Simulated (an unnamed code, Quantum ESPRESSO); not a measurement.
# Mg(0001), 4 layers, one monolayer of Cl on fcc sites: vacuum level and surface dipole, part 2 of 5

How much energy does it take to lift an electron out of Mg(0001), 4 layers, one monolayer of Cl on fcc sites, and how far do the settings matter?

Quantum ESPRESSO 7.5; plane-wave DFT, PBE, GBRV ultrasoft pseudopotentials; geometry and cross-check by the unnamed code with PAW datasets.

So far. Step 2 (Relaxation with the unnamed code):  Held were the atoms numbered 1 and 2; the forces quoted are those on the free ones.

### Step 3. Self-consistent run

A dipole correction (tefield, dipfield, eamp = 0) lets each face keep its own vacuum level; its ramp sits in the vacuum at emaxpos, and symmetry is switched off.

Level of this step: plane-wave DFT, PBE, GBRV ultrasoft pseudopotentials (Quantum ESPRESSO 7.5).

Input file scf.in:

```
&control
  prefix = 'scf'
  outdir = './out'
  pseudo_dir = './pseudo'
  calculation = 'scf'
  tprnfor = .true.
  tefield = .true.
  dipfield = .true.
/
&system
  ibrav = 0
  nat = 5
  ntyp = 2
  ecutwfc = 40
  ecutrho = 200
  occupations = 'smearing'
  smearing = 'mv'
  degauss = 0.02
  edir = 3
  emaxpos = 0.97
  eopreg = 0.04
  eamp = 0.0
/
&electrons
  conv_thr = 1e-07
  mixing_beta = 0.4
  electron_maxstep = 120
  mixing_mode = 'local-TF'
/
ATOMIC_SPECIES
  Mg  24.3050  mg_pbe_v1.4.uspp.F.UPF
  Cl  35.4500  cl_pbe_v1.4.uspp.F.UPF
CELL_PARAMETERS angstrom
  3.20999999997226 0.00000000000000 0.00000000000000
  1.60499999998613 2.77994154612402 0.00000000000000
  0.00000000000000 0.00000000000000 26.81956000000000
ATOMIC_POSITIONS crystal
  Mg  0.666666666667 0.666666666667 0.309475621500
  Mg  -0.000000000000 -0.000000000000 0.406662898300
  Mg  0.666666666667 0.666666666667 0.503013313158
  Mg  -0.000000000000 -0.000000000000 0.598300791258
  Cl  0.333333333333 0.333333333333 0.656789154435
K_POINTS automatic
  12 12 1 0 0 0
```

On the command line:

```console
> OMP_NUM_THREADS=1 mpirun -n 4 pw.x -nk 4 -in scf.in > scf.out
```

What it wrote:

```text
Program PWSCF v.7.5 starts
[citation notice left out]

     Parallel version (MPI & OpenMP), running on       4 processor cores
     Number of MPI processes:                 4
     Threads/MPI process:                     1

     MPI processes distributed on     1 nodes
[...]
Current dimensions of program PWSCF are:
     Max number of different atomic species (ntypx) = 10
     Max number of k-points (npk) =  40000
     Max angular momentum in pseudopotentials (lmaxx) =  4
     Presently no symmetry can be used with electric field

     K-points division:     npool     =       4
     Subspace diagonalization in iterative solution of the eigenvalue problem:
     a serial algorithm will be used

     G-vector sticks info
     --------------------
     sticks:   dense  smooth     PW     G-vecs:    dense   smooth      PW
     Sum         511     409    139                77323    55093   10323

     Using Slab Decomposition

     bravais-lattice index     =            0
     lattice parameter (alat)  =       6.0660  a.u.
     unit-cell volume          =    1615.0611 (a.u.)^3
     number of atoms/cell      =            5
     number of atomic types    =            2
     number of electrons       =        47.00
     number of Kohn-Sham states=           29
     kinetic-energy cutoff     =      40.0000  Ry
     charge density cutoff     =     200.0000  Ry
     scf convergence threshold =      1.0E-07
     mixing beta               =       0.4000
     number of iterations used =            8  local-TF  mixing
     Exchange-correlation=  SLA  PW   PBX  PBC
                           (   1   4   3   4   0   0   0)

     celldm(1)=   6.066021  celldm(2)=   0.000000  celldm(3)=   0.000000
     celldm(4)=   0.000000  celldm(5)=   0.000000  celldm(6)=   0.000000

     crystal axes: (cart. coord. in units of alat)
               a(1) = (   1.000000   0.000000   0.000000 )
               a(2) = (   0.500000   0.866025   0.000000 )
               a(3) = (   0.000000   0.000000   8.355003 )

     reciprocal axes: (cart. coord. in units 2 pi/alat)
               b(1) = (  1.000000 -0.577350  0.000000 )
               b(2) = (  0.000000  1.154701  0.000000 )
               b(3) = (  0.000000  0.000000  0.119689 )

     PseudoPot. # 1 for Mg read from file:
     ./pseudo/mg_pbe_v1.4.uspp.F.UPF
     Pseudo is Ultrasoft, Zval = 10.0
     Generated by new atomic code, or converted to UPF format
     Using radial grid of  821 points,  7 beta functions with:
                l(1) =   0
                l(2) =   0
                l(3) =   0
                l(4) =   1
                l(5) =   1
                l(6) =   2
                l(7) =   2
     Q(r) pseudized with  8 coefficients,  rinner =    1.200   1.200   1.200
                                                       1.200   1.200

     PseudoPot. # 2 for Cl read from file:
     ./pseudo/cl_pbe_v1.4.uspp.F.UPF
     Pseudo is Ultrasoft + core correction, Zval =  7.0
     Generated by new atomic code, or converted to UPF format
     Using radial grid of  909 points,  6 beta functions with:
                l(1) =   0
                l(2) =   0
                l(3) =   1
                l(4) =   1
                l(5) =   2
                l(6) =   2
     Q(r) pseudized with  8 coefficients,  rinner =    1.300   1.300   1.300
                                                       1.300   1.300

     atomic species   valence    mass     pseudopotential
     Mg               10.00    24.30500     Mg( 1.00)
     Cl                7.00    35.45000     Cl( 1.00)

     No symmetry found

   Cartesian axes

     site n.     atom                  positions (alat units)
         1        Mg     tau(   1) = (   1.0000000   0.5773503   2.5856698  )
         2        Mg     tau(   2) = (   0.0000000   0.0000000   3.3976698  )
         3        Mg     tau(   3) = (   1.0000000   0.5773503   4.2026778  )
         4        Mg     tau(   4) = (   0.0000000   0.0000000   4.9988050  )
         5        Cl     tau(   5) = (   0.5000000   0.2886751   5.4874754  )

     number of k points=    74  Marzari-Vanderbilt smearing, width (Ry)=  0.0200
                       cart. coord. in units 2pi/alat
        k(    1) = (   0.0000000   0.0000000   0.0000000), wk =   0.0138889
        k(    2) = (   0.0000000   0.0962250   0.0000000), wk =   0.0277778
        k(    3) = (   0.0000000   0.1924501   0.0000000), wk =   0.0277778
        k(    4) = (   0.0000000   0.2886751   0.0000000), wk =   0.0277778
        k(    5) = (   0.0000000   0.3849002   0.0000000), wk =   0.0277778
        k(    6) = (   0.0000000   0.4811252   0.0000000), wk =   0.0277778
        k(    7) = (   0.0000000  -0.5773503   0.0000000), wk =   0.0138889
        k(    8) = (   0.0833333  -0.0481125   0.0000000), wk =   0.0277778
        k(    9) = (   0.0833333   0.0481125   0.0000000), wk =   0.0277778
        k(   10) = (   0.0833333   0.1443376   0.0000000), wk =   0.0277778
[...]
k(   74) = (  -0.5000000  -0.2886751   0.0000000), wk =   0.0138889

     Dense  grid:    77323 G-vectors     FFT dimensions: (  27,  27, 240)

     Smooth grid:    55093 G-vectors     FFT dimensions: (  25,  25, 216)

     Initial potential from superposition of free atoms

     starting charge      45.7991, renormalised to      47.0000

     negative rho (up, down):  1.571E-02 0.000E+00

     Adding external electric field

     Computed dipole along edir(3) :
        Dipole               -1.8830 Ry au,         -4.7862 Debye
        Dipole field         -0.0147 Ry au,

        Potential amp.        1.4257 Ry
        Total length         48.6544 bohr

     Starting wfcs are   24 randomized atomic wfcs +    5 random wfcs

     Self-consistent Calculation

     iteration #  1     ecut=    40.00 Ry     beta= 0.40
     Davidson diagonalization with overlap
     ethr =  1.00E-02,  avg # of iterations =  9.5

     negative rho (up, down):  1.176E-01 0.000E+00

     Adding external electric field

     Computed dipole along edir(3) :
        Dipole                3.1176 Ry au,          7.9242 Debye
        Dipole field          0.0243 Ry au,

        Potential amp.       -2.3605 Ry
        Total length         48.6544 bohr

     total energy              =    -524.64722497 Ry
[...]
Dipole               -0.1780 Ry au,         -0.4524 Debye
[...]
total energy              =    -534.71446732 Ry
     estimated scf accuracy    <       0.04288061 Ry

     iteration # 14     ecut=    40.00 Ry     beta= 0.40
[...]
negative rho (up, down):  3.250E-02 0.000E+00

[...]
Dipole               -0.2247 Ry au,         -0.5711 Debye
[...]
total energy              =    -534.71733876 Ry
     estimated scf accuracy    <       0.00325489 Ry

[...]
iteration # 20     ecut=    40.00 Ry     beta= 0.40
[...]
negative rho (up, down):  1.452E-02 0.000E+00

[...]
Dipole               -0.1042 Ry au,         -0.2648 Debye
[...]
total energy              =    -534.71654879 Ry
     estimated scf accuracy    <       0.00006229 Ry

     iteration # 21     ecut=    40.00 Ry     beta= 0.40
[...]
negative rho (up, down):  1.454E-02 0.000E+00

[...]
Dipole               -0.1022 Ry au,         -0.2598 Debye
[...]
total energy              =    -534.71655443 Ry
     estimated scf accuracy    <       0.00001798 Ry

     iteration # 22     ecut=    40.00 Ry     beta= 0.40
[...]
negative rho (up, down):  1.442E-02 0.000E+00

[...]
Dipole               -0.1057 Ry au,         -0.2688 Debye
[...]
total energy              =    -534.71655667 Ry
     estimated scf accuracy    <       0.00003929 Ry

     iteration # 23     ecut=    40.00 Ry     beta= 0.40
[...]
negative rho (up, down):  1.440E-02 0.000E+00

[...]
Dipole               -0.1066 Ry au,         -0.2710 Debye
[...]
total energy              =    -534.71655906 Ry
     estimated scf accuracy    <       0.00000450 Ry

     iteration # 24     ecut=    40.00 Ry     beta= 0.40
[...]
negative rho (up, down):  1.442E-02 0.000E+00

[...]
Dipole               -0.1065 Ry au,         -0.2707 Debye
[...]
total energy              =    -534.71655995 Ry
     estimated scf accuracy    <       0.00000099 Ry

     iteration # 25     ecut=    40.00 Ry     beta= 0.40
[...]
negative rho (up, down):  1.442E-02 0.000E+00

[...]
Dipole               -0.1065 Ry au,         -0.2706 Debye
[...]
total energy              =    -534.71656024 Ry
     estimated scf accuracy    <       0.00000049 Ry

     iteration # 26     ecut=    40.00 Ry     beta= 0.40
[...]
negative rho (up, down):  1.441E-02 0.000E+00

[...]
Dipole               -0.1066 Ry au,         -0.2709 Debye
[...]
total energy              =    -534.71656077 Ry
     estimated scf accuracy    <       0.00000067 Ry

     iteration # 27     ecut=    40.00 Ry     beta= 0.40
[...]
negative rho (up, down):  1.442E-02 0.000E+00

[...]
Dipole               -0.1058 Ry au,         -0.2689 Debye
[...]
End of self-consistent calculation

          k = 0.0000 0.0000 0.0000 (  6811 PWs)   bands (ev):

   -75.9485 -75.8735 -75.6798 -75.6086 -42.7263 -42.7263 -42.6904 -42.6659
   -42.6180 -42.6180 -42.4532 -42.4368 -42.4368 -42.3737 -42.3737 -42.3663
   -16.7445  -6.5459  -5.9604  -4.8802  -3.3085  -2.1950  -2.1950  -1.3438
     1.1073   3.1404   4.1202   4.8403   5.0371

          k = 0.0000 0.0962 0.0000 (  6851 PWs)   bands (ev):

   -75.9484 -75.8734 -75.6797 -75.6085 -42.7279 -42.7267 -42.6902 -42.6657
   -42.6195 -42.6184 -42.4530 -42.4384 -42.4372 -42.3752 -42.3741 -42.3661
   -16.6844  -6.4335  -5.8417  -4.7616  -3.1975  -2.5666  -2.2678  -1.2163
     1.2345   3.2755   4.2624   4.9659   5.1726

          k = 0.0000 0.1925 0.0000 (  6863 PWs)   bands (ev):

   -75.9480 -75.8731 -75.6794 -75.6082 -42.7324 -42.7278 -42.6895 -42.6652
   -42.6236 -42.6194 -42.4524 -42.4425 -42.4383 -42.3793 -42.3751 -42.3657
   -16.5136  -6.1155  -5.4848  -4.4066  -3.4825  -2.8137  -2.4573  -0.8538
     1.5920   3.6501   4.6631   5.2880   5.5540

          k = 0.0000 0.2887 0.0000 (  6875 PWs)   bands (ev):

   -75.9476 -75.8726 -75.6789 -75.6077 -42.7385 -42.7293 -42.6885 -42.6645
   -42.6291 -42.6208 -42.4517 -42.4481 -42.4397 -42.3848 -42.3765 -42.3652
   -16.2628  -5.6772  -4.8841  -4.4706  -3.8094  -2.6973  -2.2397  -0.2640
     2.1194   4.1064   4.3589   5.0035   5.4127

          k = 0.0000 0.3849 0.0000 (  6904 PWs)   bands (ev):

   -75.9471 -75.8722 -75.6785 -75.6073 -42.7446 -42.7308 -42.6876 -42.6638
   -42.6346 -42.6222 -42.4537 -42.4509 -42.4411 -42.3903 -42.3779 -42.3646
   -15.9872  -5.6445  -4.9140  -4.0123  -2.9758  -2.9191  -1.4309   0.5199
     2.0025   2.7751   3.2804   4.2533   5.0752

          k = 0.0000 0.4811 0.0000 (  6930 PWs)   bands (ev):

   -75.9468 -75.8719 -75.6782 -75.6070 -42.7490 -42.7319 -42.6869 -42.6633
   -42.6386 -42.6232 -42.4578 -42.4504 -42.4421 -42.3943 -42.3790 -42.3642
   -15.7659  -6.1904  -4.6002  -3.0718  -2.8772  -1.8980  -0.4478   0.1567
     1.1131   1.6730   2.5460   3.9457   4.4039

[...]
the Fermi energy is     0.2560 ev

!    total energy              =    -534.71656077 Ry
     estimated scf accuracy    <       0.00000002 Ry
     smearing contrib. (-TS)   =       0.00027187 Ry
     internal energy E=F+TS    =    -534.71683264 Ry

     The total energy is F=E-TS. E is the sum of the following terms:
     one-electron contribution =   -2830.24171969 Ry
     hartree contribution      =    1400.46687110 Ry
     xc contribution           =     -77.05138960 Ry
     ewald contribution        =     972.10931848 Ry
     electric field correction =       0.00008708 Ry

     convergence has been achieved in  27 iterations

     negative rho (up, down):  1.442E-02 0.000E+00

     Forces acting on atoms (cartesian axes, Ry/au):

     atom    1 type  1   force =     0.00000010   -0.00000012   -0.00067844
     atom    2 type  1   force =     0.00000004    0.00000016    0.00084835
     atom    3 type  1   force =     0.00000012   -0.00000030    0.00045287
     atom    4 type  1   force =    -0.00000036    0.00000015   -0.00026816
     atom    5 type  2   force =     0.00000010    0.00000012   -0.00035462

     Total force =     0.001258     Total SCF correction =     0.000640
     SCF correction compared to forces is large: reduce conv_thr to get better values

[...]
=------------------------------------------------------------------------------=
   JOB DONE.
=------------------------------------------------------------------------------=
[key lines of the parts left out:]
Dipole field         -0.0008 Ry au,
```

Numbers from this step:

| Property | Result |
| --- | --- |
| free energy | -7275.1894 eV |
| Fermi energy | 0.256 eV |
| dipole along the normal | -0.05598 e·Å |

The run needed 27 iterations to bring the estimated error under 1e-07 Ry; the largest force on any atom, held or free, is 0.02 eV/Å.

### Step 4. Potential by pp.x

plot_num = 11 writes the bare and Hartree potential. It leaves out exchange and correlation, which fade slowly, so it flattens close to the surface.

Input file pot.in:

```
&inputpp
  prefix = 'scf'
  outdir = './out'
  filplot = 'pot.dat'
  plot_num = 11
/
```

On the command line:

```console
> OMP_NUM_THREADS=1 mpirun -n 4 pp.x -in pot.in > pot.out
```

What it wrote:

```text
[banner, memory and clock lines left out]
Program POST-PROC v.7.5 starts

          URL

     ./out/scf.save/

     IMPORTANT: XC functional enforced from input :
     Exchange-correlation= PBE
                           (   1   4   3   4   0   0   0)
     Any further DFT definition will be discarded
     Please, verify this is what you really want

     negative rho (up, down):  1.442E-02 0.000E+00

     Adding external electric field

     Computed dipole along edir(3) :
        Dipole               -0.1058 Ry au,         -0.2689 Debye
        Dipole field         -0.0008 Ry au,

        Potential amp.        0.0801 Ry
        Total length         48.6544 bohr

     Calling punch_plot, plot_num =  11

     Adding external electric field

     Computed dipole along edir(3) :
        Dipole               -0.1058 Ry au,         -0.2689 Debye
        Dipole field         -0.0008 Ry au,

        Potential amp.        0.0801 Ry
        Total length         48.6544 bohr

     Writing data to file  pot.dat
     Message from routine chdens:
     namelist plot not found or invalid, exiting
```

Numbers from this step:

```
work function of the upper face                                       : 4.894 eV
slope of the potential above                                          : 1.41e-5 eV/Å
upper vacuum line continued to the top atoms, over the Fermi level    : 4.894 eV
work function of the lower face                                       : 3.759 eV
slope of the potential below                                          : -3.93e-4 eV/Å
lower vacuum line continued to the bottom atoms, over the Fermi level : 3.757 eV
```

The potential energy, planar mean oscillates, so the rows of the table below give means over windows of 1 Å about each position, cut where the curve ends. Its maxima inside the range that stand out by 2 % of the span (Å: eV): 9.6: 1.04, 12.2: 1.01, 14.8: 1.05, 16.9: -3.64, 23.2: 4.89. Its minima: 8.3: -10.8, 11.0: -10.8, 13.5: -10.9, 16.1: -11.4, 17.5: -15.6.

Electrostatic potential energy of an electron, with the sawtooth; zero at the Fermi level. The potential energy, planar mean by z; means over each step:

```tsv
z (Å)	potential energy, planar mean (eV)
0	3.84
1	3.76
2	3.76
3	3.76
4	3.76
5	3.73
6	3.49
7	1.58
8	-7.12
9	-2.85
10	-1.03
11	-8.27
12	-0.0527
13	-5.23
14	-4.91
15	-0.345
16	-8.95
17	-7.11
18	-7.31
19	4.19
20	4.87
21	4.89
22	4.89
23	4.89
24	4.89
25	4.89
26	4.77
```

Electrostatic potential energy in the ca plane at fractional y = 0.667, with atoms of Mg within 0.2 Å of it. With pseudopotentials it is smooth inside the atoms' cores, unlike the true potential.

Ten even steps from '0' (-23 eV) to '9' (5 eV), each cell a mean:
```
57888778887632468887778889999999999999999999
15788888886200047888888999999999999999999999
05788888886100037888888999999999999999999999
26888888887300147888888999999999999999999999
67888777888643578887778888999999999999999999
88887666888877788876667767899999999999999999
88887556788888888875557666899999999999999999
78887667888877788876667777899999999999999999
```
Columns run along c (16.0 Å, from fractional 0.33 to 0.93 of the cell; values clipped at the 3rd and 97th percentile), rows up along a (3.2 Å). Atoms in or near the plane, at fractional coordinates: Mg at (0.50, 0.67).

The vacuum is flat to 0.4 meV/Å, so its level is well defined. Inside the slab the curve depends on the local part of the pseudopotentials; only the vacuum level has a meaning of its own.

### Step 5. Planar and running averages

average.x takes the planar mean and smooths it over a window of one repeat.

Input file avg.in:

```
1
pot.dat
1.0
412
3
4.9256089384
```

On the command line:

```console
> OMP_NUM_THREADS=1 average.x < avg.in > avg.out
```

What it wrote:

```text
[banner, memory and clock lines left out]
Program AVERAGE v.7.5 starts

          URL

     Reading header from file  pot.dat
     Reading data from file  pot.dat
     Output written to file avg.dat

[...]
```

The potential energy (planar mean) oscillates, so the rows of the table below give means over windows of 1 Å about each position, cut where the curve ends. Its maxima inside the range that stand out by 2 % of the span (Å: eV): 9.6: 1.04, 12.2: 1.01, 14.8: 1.04, 16.8: -3.59, 25.8: 4.90. Its minima: 8.3: -10.8, 10.9: -10.8, 13.5: -10.9, 16.1: -11.4, 17.6: -15.7.

Electrostatic potential energy of an electron, with the sawtooth; zero at the Fermi level; window 2.6065 Å. Potential energy against z; means over each step:

```tsv
z (Å)	planar mean (eV)	running mean (eV)
0	3.84	4.10
1	3.76	3.84
2	3.76	3.76
3	3.76	3.76
4	3.76	3.75
5	3.73	3.67
6	3.50	3.02
7	1.58	-0.277
8	-7.14	-3.38
9	-2.84	-3.71
10	-1.02	-3.70
11	-8.29	-3.72
12	-0.0380	-3.80
13	-5.23	-3.75
14	-4.91	-3.79
15	-0.318	-4.07
16	-9.00	-5.67
17	-7.07	-8.12
18	-7.35	-3.98
19	4.21	1.31
20	4.87	4.68
21	4.89	4.89
22	4.89	4.89
23	4.89	4.89
24	4.89	4.89
25	4.89	4.86
26	4.77	4.57
```

Where the running mean is not flat inside, average.x's window, rounded to the grid, doesn't match the spacings there.

(Continued in part 3 of 5.)

[Logs are printed without paths, hosts, clocks, repeated set-up lines and the standing remarks that a program may print on its own settings, such as how far it seeks lower states.]

[Hosts, paths, dates, database ids (printed as entryN), source tags and the programs' standing remarks are cut or masked in the printed files.]

[Maps of the electrostatic potential energy from the unnamed code leave out the sawtooth potential of an applied field or a dipole correction, so their vacuum need not be flat; planar profiles and work functions include it.]
